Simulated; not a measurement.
## Simulated STM of Ni monolayer on Ta(100), started ferromagnetic

The cell holds 12 atoms: 10 Ta and 2 Ni. Its edges and angles: a = 4.681 Å, b = 4.681 Å, c = 25.006 Å, α = 90.0°, β = 90.0°, γ = 90.0°. Vacuum lies along c.

```yaml
method: plane-wave DFT, PBE, built-in PAW; Tersoff-Hamann images (and 1 further level or step)
program: unnamed code
settings_of_one_run: cutoff 420 eV, 14×14×1 k-mesh, Fermi-Dirac occupations, smearing width 0.05 eV, collinear spin, surface Ni monolayer on Ta(100), started ferromagnetic, biases (-0.2, -0.7, -1.5, 0.2, 0.7, 1.5) V, heights (2.5, 4) Å, starting moments 0 0 0 0 0 0 0 0 0 0 3 3 μB
cost: 4 runs, 23 min in all on 4 threads of Arm Neoverse N1, shared host (the runs of this entry)
notes: The program’s warnings: given moment on shells, seeded moment not kept and xc potential rough in thin density. The in-plane cell was held at the value typed in, not relaxed. Spin-orbit coupling is left out, which matters for the bands of elements this heavy.
work_function: 4.58 eV
filled_states_sample_bias_minus_0p2_v_setpoint_the_mean_density_at_2p5_a: corrugation 0.16 Å, highest over Ni
filled_states_sample_bias_minus_0p2_v_setpoint_the_mean_density_at_4_a: corrugation 0.035 Å, highest over Ni
filled_states_sample_bias_minus_0p7_v_setpoint_the_mean_density_at_2p5_a: corrugation 0.27 Å, highest over Ni
filled_states_sample_bias_minus_0p7_v_setpoint_the_mean_density_at_4_a: corrugation 0.067 Å, highest over Ni
filled_states_sample_bias_minus_1p5_v_setpoint_the_mean_density_at_2p5_a: corrugation 0.28 Å, highest over Ni
filled_states_sample_bias_minus_1p5_v_setpoint_the_mean_density_at_4_a: corrugation 0.066 Å, highest over Ni
empty_states_sample_bias_plus_0p2_v_setpoint_the_mean_density_at_2p5_a: corrugation 0.25 Å, highest over Ni
empty_states_sample_bias_plus_0p2_v_setpoint_the_mean_density_at_4_a: corrugation 0.077 Å, highest over Ni
empty_states_sample_bias_plus_0p7_v_setpoint_the_mean_density_at_2p5_a: corrugation 0.39 Å, highest over Ni
empty_states_sample_bias_plus_0p7_v_setpoint_the_mean_density_at_4_a: corrugation 0.16 Å, highest over Ni
empty_states_sample_bias_plus_1p5_v_setpoint_the_mean_density_at_2p5_a: corrugation 0.27 Å, highest over Ni
empty_states_sample_bias_plus_1p5_v_setpoint_the_mean_density_at_4_a: corrugation 0.088 Å, highest over Ni
```

The bright spots lie over Ni in the filled states and over Ni in the empty states, with corrugations from 0.035 to 0.39 Å. Between 3 and 5 Å the density falls as exp(−2κz) with κ from 1.13 to 1.19 Å⁻¹, so the current drops by a factor of 9.7 to 11 per ångström.

[Logs are printed without paths, hosts, clocks, repeated set-up lines and the standing remarks that a program may print on its own settings, such as how far it seeks lower states.]

[Hosts, paths, dates, database ids (printed as entryN), source tags and the programs' standing remarks are cut or masked in the printed files.]
